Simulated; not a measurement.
**One crystal, many levels of theory: WS2 (layered bulk) (P6_3/mmc)**

Aim: the gap of WS2 (layered bulk) (P6_3/mmc) at several levels of theory on one structure, with the time that each takes.

Main program and level: unnamed code; density functionals, hybrids and G0W0, plane waves, PAW.

**1. The starting structure**

Symmetry: P6_3/mmc, No. 194, hexagonal system. The conventional cell has a = 3.115 Å, b = 3.115 Å, c = 11.777 Å, α = 90.00°, β = 90.00°, γ = 120.00°. Nearest to W lie 6 S at 2.39 Å. Nearest to S lie 3 W at 2.39 Å. Farther neighbours and most contacts between anions are not listed.

Structure file:

```cif
data_structure
_symmetry_space_group_name_H-M 'P6_3/mmc'
_symmetry_Int_Tables_number 194
_cell_length_a 3.1150
_cell_length_b 3.1150
_cell_length_c 11.7768
_cell_angle_alpha 90.000
_cell_angle_beta 90.000
_cell_angle_gamma 120.000
_cell_volume 98.96
loop_
_atom_site_label
_atom_site_type_symbol
_atom_site_symmetry_multiplicity
_atom_site_Wyckoff_symbol
_atom_site_fract_x
_atom_site_fract_y
_atom_site_fract_z
_atom_site_occupancy
W1 W 2 c 0.33333 0.66667 0.25000 1
S1 S 4 f 0.66667 0.33333 0.38351 1
```

The structure was relaxed with PBEsol-D3(BJ). The runs that relaxed it are not among those shown. Spin-orbit coupling is left out unless a step names it.

**2. PBEsol on the 12×12×2 mesh**

The cheap functional maps the bands first; the places of the edges decide which points the dearer methods must see.

This step: DFT, PBEsol, plane waves, PAW; PAW set soft_1.

The input, input.yaml:

```yaml
crystal:
  lattice:
    - [3.1149875803, 0.0, 0.0]
    - [-1.5574937902, 2.697658377, 0.0]
    - [0.0, 0.0, 11.7767699793]
  atoms:
    - { symbol: W, position: [0.3333333333, 0.6666666667, 0.25] }
    - { symbol: S, position: [0.6666666667, 0.3333333333, 0.3835053407] }
    - { symbol: S, position: [0.6666666667, 0.3333333333, 0.1164946593] }
    - { symbol: W, position: [0.6666666667, 0.3333333333, 0.75] }
    - { symbol: S, position: [0.3333333333, 0.6666666667, 0.8835053407] }
    - { symbol: S, position: [0.3333333333, 0.6666666667, 0.6164946593] }
kpoints:
  mp_grid: { grid: [12, 12, 2] }
  band_path:
    path:
      - [[0.0, 0.0, 0.0], [0.5, 0.0, 0.0], [0.33333333, 0.33333333, 0.0], [0.0, 0.0, 0.0], [0.0, 0.0, 0.5], [0.5, 0.0, 0.5], [0.33333333, 0.33333333, 0.5], [0.0, 0.0, 0.5]]
      - [[0.5, 0.0, 0.5], [0.5, 0.0, 0.0]]
      - [[0.33333333, 0.33333333, 0.5], [0.33333333, 0.33333333, 0.0]]
    npoints: 10
hamiltonian:
  xc: pbesol
  pseudopotentials: { kind: paw, paw: { folder: soft_1 }, xc_functional: pbe }
scf:
  occupations: { method: fermi_dirac, width: 0.02 }
  n_extra_bands: 6
output:
  eigenvalues: true
  forces: true
  stress: true
  write_density: true
  write_potential: true
  elf: true
  volumetric_format: npy
```

Run with:

```
> dft run input.yaml --threads 3 --pin off --max-ram 92160MiB --backend cuda --events-out ev --progress --plain --runs-dir out --devices 1 --max-vram 13GiB
```

Numbers of over 12 decimals in the logs are rounded to 6 here.

The log of the run:

```text
scf.n_extra_bands = 6 over 26 filled bands (N_el = 52.0): the run solves 32 bands
GPUs: using 1 of 1 available (devices: 1).
Engine: dft, x86_64-unknown-linux-gnu
Pseudopotentials: kind: paw
Pseudopotential: W, paw, valence charge 14, recommended cutoff 420 eV (normal), soft_1/W.paw
Pseudopotential: S, paw, valence charge 6, recommended cutoff 420 eV (normal), soft_1/S.paw
Functional definition: PBEsol
  exchange = pbesol_x
  correlation = pbesol_c
device memory: the entry about to start is reckoned to put 2.5 GiB on a device that reports 44.8 GiB free (of which the cap on the GPU budget leaves the run 13.0 GiB)
GPU FFT provider: cuFFT
GPU libraries: cuBLAS 13.8.2, cuFFT 12.4.0, cuSOLVER 12.3.4
Crystal: 6 atoms, lattice volume = 98.962 Å³
Basis set: ecut = 420 eV, 1923 PW (Γ), exchange–correlation on 48×48×160 points (8 copies of the dense FFT grid, shifted against one another)
Bands: 32, of which v1, the nominal top of the filled ones, is band 26 counted from 1 (25 counted from 0)
Symmetry: 24 space group operations
Space group: P63/mmc (ITA 194), of the structure as read, at distance tolerance 4.6e-5 Å
k-points: 38 of 288
Non-local potential: W, projectors of the file, l = 0: 3, l = 1: 2, l = 2: 2, l = 3: 1
Non-local potential: S, projectors of the file, l = 0: 2, l = 1: 2, l = 2: 1
PAW form: soft (Blöchl's): semilocal exchange-correlation on the pseudo side does not see the compensation charge
PAW frozen core: W, regenerated for the run's functional, and the local potential with it (the file was generated under x = pbe(κ = 0.804, μ = 0.219515), c = pbe(β = 0.066725))
PAW frozen core: S, regenerated for the run's functional, and the local potential with it (the file was generated under x = pbe(κ = 0.804, μ = 0.219515), c = pbe(β = 0.066725))
PAW one-centre angular grid: W, 590 points (default); XC on 64 Gauss nodes
PAW one-centre angular grid: S, 110 points (default); XC on 64 Gauss nodes
Initial density: superposition of atomic densities (chi_scale 0.1, normalization cell, long waves kept (reshape's long-wave potential 0.02 eV rms))
Initial wavefunctions: pseudopotential atomic-orbital guess
GPU buffer pool allocated for 46080 grid points (all kernels)
GPU transforms: local potential and band sums: pruned to the plane-wave sphere, on 24×24×80
Functional: x = pbesol(κ = 0.804, μ = 0.123457), c = pbesol(β = 0.046)
SCF iter   1: F=—  HF=-24061.087603 eV  |F-HF|=—  |Δ(HF+E_count)|=         —  Δρ=4.26e-2  dr2=3.56e0  ethr=3.10e-3  ⟨swp⟩=9.6  Hψ=7147  notcnv=0
preconditioner: auto → Resta (q_TF=auto, 2.451 Å⁻¹)  ε∞=7.6  [insulator: Δε(μ)=0.603 eV  Ē_g=8.707 eV  σ=0.020 eV  W_gap=1.00  n_scr=26 (ndim 8)  ℏωp=22.4 eV  f_vac=0.000  D(μ)=0.00/eV (n_scr^D=0)  ε∞_Penn≈7.6]
SCF iter   2: F=—  HF=-24060.362173 eV  |F-HF|=—  |Δ(HF+E_count)|=   7.25e-1  Δρ=2.47e-2  dr2=9.86e-1  ethr=3.10e-3  ⟨swp⟩=3.1  Hψ=2141  notcnv=0
SCF iter   3: F=—  HF=-24060.097921 eV  |F-HF|=—  |Δ(HF+E_count)|=   2.64e-1  Δρ=6.05e-3  dr2=6.61e-2  ethr=1.90e-3  ⟨swp⟩=2.9  Hψ=2153  notcnv=0
SCF iter   4: F=—  HF=-24060.088366 eV  |F-HF|=—  |Δ(HF+E_count)|=   9.56e-3  Δρ=2.68e-3  dr2=8.00e-3  ethr=1.27e-4  ⟨swp⟩=3.2  Hψ=2335  notcnv=0  defer=19
SCF iter   5: F=—  HF=-24060.088696 eV  |F-HF|=—  |Δ(HF+E_count)|=   3.30e-4  Δρ=5.72e-4  dr2=1.11e-3  ethr=1.54e-5  ⟨swp⟩=2.2  Hψ=2008  notcnv=0  defer=19
SCF iter   6: F=—  HF=-24060.088731 eV  |F-HF|=—  |Δ(HF+E_count)|=   3.43e-5  Δρ=1.88e-4  dr2=4.24e-5  ethr=2.13e-6  ⟨swp⟩=2.0  Hψ=1734  notcnv=0  defer=19
SCF iter   7: F=—  HF=-24060.088851 eV  |F-HF|=—  |Δ(HF+E_count)|=   1.20e-4  Δρ=4.37e-5  dr2=2.29e-6  ethr=8.16e-8  ⟨swp⟩=2.0  Hψ=1851  notcnv=0  defer=19
SCF iter   8: F=-24060.088853 eV  HF=-24060.088853 eV  |F-HF|=4.13e-8  |Δ(HF+E_count)|=   2.10e-6  Δρ=5.82e-6  dr2=3.50e-8  ethr=1.92e-10  ⟨swp⟩=15.7  Hψ=14636  notcnv=0
SCF 1 converged in 8 iterations: F = -24060.088853 eV  dr2 = 3.50e-8
[...]
device memory: the entry about to start is reckoned to put 1.7 GiB on a device that reports 43.7 GiB free (of which the cap on the GPU budget leaves the run 13.0 GiB)
NSCF: frozen V_eff on 93 k-points
SCF converged after 8 iterations
Free energy (F): -24060.088853 eV
Harris-Foulkes:  -24060.088853 eV  (|F-HF|=4.13e-8)
Internal energy: -24060.088853 eV  (E = F + TS)
E sigma→0 (E₀):  -24060.088853 eV
Fermi energy:    13.291426 eV
--- Per-component energies (eV) ---
  E_band       = -317.849715
  E_kinetic    = 1274.565620
  E_local      = -3030.853866  (includes V_loc(G=0)·N_el)
  E_nonlocal   = 94.007141
  E_hartree    = 1254.875687
  E_xc         = -887.800467
  E_vxc        = -797.859483  (∫ρ·V_xc dr)
  E_paw        = -19271.705692  (= ΣΔE_a)
  E_vpaw       = -367.460105  (= ΣTr[D̂ρ^β])
  E_aug_tail   = 0.000308  (compensation charges beyond the density's cutoff)
  E_ewald      = -3493.869098
  E_core_change = 0.691513  (= ΣΔE_core)
  E_smearing   = -0.000000  (= −TS)
  E_closure    = -0.000000  (closes the sum)
  Σ components = -24060.088853   (vs F -24060.088853, Δ=0.00e0)
--- Forces (eV/Å), atoms counted from 1 ---
  atom   1  W      0.00000000    -0.00000000     0.00000000
  atom   2  S     -0.00000000     0.00000000    -0.01662174
  atom   3  S     -0.00000000     0.00000000     0.01662174
  atom   4  W     -0.00000000     0.00000000     0.00000000
  atom   5  S      0.00000000    -0.00000000    -0.01662174
  atom   6  S      0.00000000    -0.00000000     0.01662174
  max |Σ_I F_I| component: 1.62e-17 eV/Å
--- Stress (GPa, compression-positive) ---
        4.072483      -0.000000       0.000000
       -0.000000       4.072483      -0.000000
        0.000000      -0.000000       4.249313
  P = ⅓ Tr σ = 4.1314 GPa (41.314 kbar)
--- Band table (eV; the first three rows and the last of 38) ---
  k-point 0: bands = [... 22 lower, 10.6946, 11.3822, 11.7139, 12.9788, 15.1831, 15.1831, 15.2008, 15.2008, ... 2 higher]
  k-point 1: bands = [... 22 lower, 10.6437, 10.6437, 12.6680, 12.6680, 15.1732, 15.1732, 15.1732, 15.1732, ... 2 higher]
  k-point 2: bands = [... 22 lower, 10.6763, 11.4146, 11.7946, 12.6787, 15.0501, 15.0977, 15.1030, 15.1701, ... 2 higher]
  k-point 37: bands = [... 22 lower, 9.6195, 9.6195, 12.1126, 12.1126, 14.2429, 14.2429, 15.2483, 15.2483, ... 2 higher]
```

Wall time 11 s (1 × NVIDIA H100 80GB HBM3 (shared by 6 runs) with 3 threads of AMD EPYC 7R13 (Zen 3), shared host); peak memory 0.94 GiB.

In the SCF lines HF is the Harris–Foulkes energy and dr2 the Hartree energy of the density residual, in eV; the loop may stop once dr2 is under the threshold and the program's other checks hold. Hψ counts applications of the Hamiltonian.

Numbers from this step:

| Property | Result |
| --- | --- |
| pressure | 4.131 GPa |
| filled bands | 26 |
| gap | 0.6610 eV |
| valence top at | Γ |
| conduction bottom at | k = (0.167, 0.167, 0.000) |
| least direct gap | 1.922 eV |

The gap is indirect, with the least direct gap 1.26 eV higher. The pressure of 4 GPa says that this functional would expand the cell; it is kept.

**3. PBEsol+SOC on the 12×12×2 mesh**

Spin-orbit coupling can split or shift the edges; a non-collinear run measures by how much.

This step: DFT, PBEsol with spin-orbit coupling, plane waves, PAW; PAW set soft_1.

input.yaml, the sections that differ from step 2:

```yaml
kpoints:
  mp_grid: { grid: [12, 12, 2] }
  band_path:
    path:
      - [0.0, 0.0, 0.0]
      - [0.5, 0.0, 0.0]
      - [0.33333333, 0.33333333, 0.0]
      - [0.0, 0.0, 0.5]
      - [0.5, 0.0, 0.5]
      - [0.33333333, 0.33333333, 0.5]
      - [0.1666666667, 0.1666666667, 0.0]
    npoints: 1
hamiltonian:
  xc: pbesol
  pseudopotentials: { kind: paw_fr, paw: { folder: soft_1 }, xc_functional: pbe }
scf:
  occupations: { method: fermi_dirac, width: 0.02 }
  n_extra_bands: 12
magnetization:
  noncollinear: true
  spin_orbit: true
# crystal, output: as in step 2
```

The log of the run:

```text
[...]
GPUs: using 1 of 1 available (devices: 1).
[...]
non-collinear run that drives no moment, with spin-orbit: no starting moment large enough to seed its density (crystal.atoms[].spin), no starting occupations that ask for one, no magnetisation constraint and no magnetic field, so the semilocal B_xc is pinned to zero
[...]
GPU FFT provider: cuFFT
GPU libraries: cuBLAS 13.8.2, cuFFT 12.4.0, cuSOLVER 12.3.4
Crystal: 6 atoms, lattice volume = 98.962 Å³
Basis set: ecut = 420 eV, 1923 PW (Γ), exchange–correlation on 48×48×160 points (8 copies of the dense FFT grid, shifted against one another)
Bands: 64, of which v1, the nominal top of the filled ones, is band 52 counted from 1 (51 counted from 0)
Symmetry: 24 space group operations + 24 with time reversal
[...]
k-points: 38 of 288
[...]
atom   2  S     -0.00000000     0.00000000    -0.01527369
  atom   3  S     -0.00000000     0.00000000     0.01527369
  atom   4  W     -0.00000000     0.00000000     0.00000000
  atom   5  S      0.00000000    -0.00000000    -0.01527369
  atom   6  S      0.00000000    -0.00000000     0.01527369
  max |Σ_I F_I| component: 1.97e-17 eV/Å
--- Stress (GPa, compression-positive) ---
        3.996625      -0.000000      -0.000000
       -0.000000       3.996625       0.000000
       -0.000000       0.000000       4.232529
  P = ⅓ Tr σ = 4.0753 GPa (40.753 kbar)
--- Band table (eV; the first three rows and the last of 38) ---
  k-point 0: bands = [... 48 lower, 11.7031, 11.7031, 12.9998, 12.9998, 15.0545, 15.0545, 15.1193, 15.1193, ... 8 higher]
  k-point 1: bands = [... 48 lower, 12.6849, 12.6849, 12.6849, 12.6849, 15.1146, 15.1146, 15.1146, 15.1146, ... 8 higher]
  k-point 2: bands = [... 48 lower, 11.7870, 11.7870, 12.6985, 12.6985, 14.9718, 14.9718, 14.9835, 14.9835, ... 8 higher]
  k-point 37: bands = [... 48 lower, 11.9230, 11.9230, 12.3139, 12.3139, 14.1883, 14.1883, 14.2369, 14.2369, ... 8 higher]
[key lines of the parts left out:]
SCF converged after 9 iterations
Magnetization: |M| = 0.0000 μB,  M = (+0.0000, +0.0000, +0.0000) μB
Free energy (F): -24108.362892 eV
Fermi energy:    13.294068 eV
```

It took 15 s on 1 × NVIDIA H100 80GB HBM3 (shared by 6 runs) with 3 threads; peak memory 1.1 GiB.

This step gave:

| Property | Result |
| --- | --- |
| pressure | 4.075 GPa |
| gap | 0.6244 eV |
| valence top at | Γ |
| conduction bottom at | k = (0.167, 0.167, 0.000) |
| least direct gap | 1.710 eV |

The gap stands −0.04 eV against PBEsol.

**4. HSE06 on the 6×6×2 mesh**

HSE06 mixes in a quarter of exact exchange at short range. Exchange couples all pairs of k points, which makes a full band path dear, so levels are read on the mesh and at chosen points.

This step: DFT, HSE06, plane waves, PAW; PAW set soft_1.

Edit input.yaml of step 3 so:

```diff
@@ -13,3 +13,3 @@
 kpoints:
-  mp_grid: { grid: [12, 12, 2] }
+  mp_grid: { grid: [6, 6, 2] }
   band_path:
@@ -25,17 +25,8 @@
 hamiltonian:
-  xc: pbesol
-  pseudopotentials: { kind: paw_fr, paw: { folder: soft_1 }, xc_functional: pbe }
+  xc: hse06
+  pseudopotentials: { kind: paw, paw: { folder: soft_1 } }
 scf:
-  occupations: { method: fermi_dirac, width: 0.02 }
-  n_extra_bands: 12
-magnetization:
-  noncollinear: true
-  spin_orbit: true
+  occupations: { method: fixed }
+  n_extra_bands: 6
 output:
   eigenvalues: true
-  forces: true
-  stress: true
-  write_density: true
-  write_potential: true
-  elf: true
-  volumetric_format: npy
```

The log of the run:

```text
[...]
GPUs: using 1 of 1 available (devices: 1).
[...]
davidson cushion auto → on  (no smearing: the cushion is to keep the highest requested band from converging to the state above it; pin scf.eigensolver.cushion to override)
[...]
GPU FFT provider: cuFFT
GPU libraries: cuBLAS 13.8.2, cuFFT 12.4.0, cuSOLVER 12.3.4
Crystal: 6 atoms, lattice volume = 98.962 Å³
Basis set: ecut = 420 eV, 1923 PW (Γ)
[...]
Fermi energy:    12.783999 eV
[...]
--- Band table (eV; the first three rows and the last of 14) ---
  k-point 0: bands = [... 22 lower, 10.2327, 11.0743, 11.2069, 12.7840, 15.6008, 15.6008, 15.6940, 15.6940, ... 2 higher]
  k-point 1: bands = [... 22 lower, 10.1740, 10.1740, 12.4105, 12.4105, 15.6480, 15.6480, 15.6480, 15.6480, ... 2 higher]
  k-point 2: bands = [... 22 lower, 9.9411, 11.0362, 11.0810, 11.6338, 14.8277, 15.1786, 15.5640, 15.6165, ... 2 higher]
  k-point 13: bands = [... 22 lower, 8.9168, 8.9168, 11.8793, 11.8793, 14.5356, 14.5356, 15.8103, 15.8103, ... 2 higher]
[key lines of the parts left out:]
Free energy (F): -24388.716846 eV
```

Elapsed: 29 s, on 1 × NVIDIA H100 80GB HBM3 (shared by 6 runs) with 3 threads; peak memory 1.3 GiB.

This step gave:

```yaml
gap: 1.201 eV
valence_top_at: Γ
conduction_bottom_at: k = (0.167, 0.167, 0.000)
least_direct_gap: 2.447 eV
```

The gap stands +0.54 eV against PBEsol.

[end of part 1 of 2]

[Paths, hosts, dates, memory and timing lines, banners, echoed tables and standing remarks are left out of the program output.]

[Logs are printed without paths, hosts, clocks, repeated set-up lines and the standing remarks that a program may print on its own settings, such as how far it seeks lower states.]

[Runs of the session that timed out or met a known fault of the program may be left out.]

[Cells called generated may have been cut or substituted from an entry of the Crystallography Open Database or the Materials Project.]

[Hosts, paths, dates, database ids (printed as entryN), source tags and the programs' standing remarks are cut or masked in the printed files.]
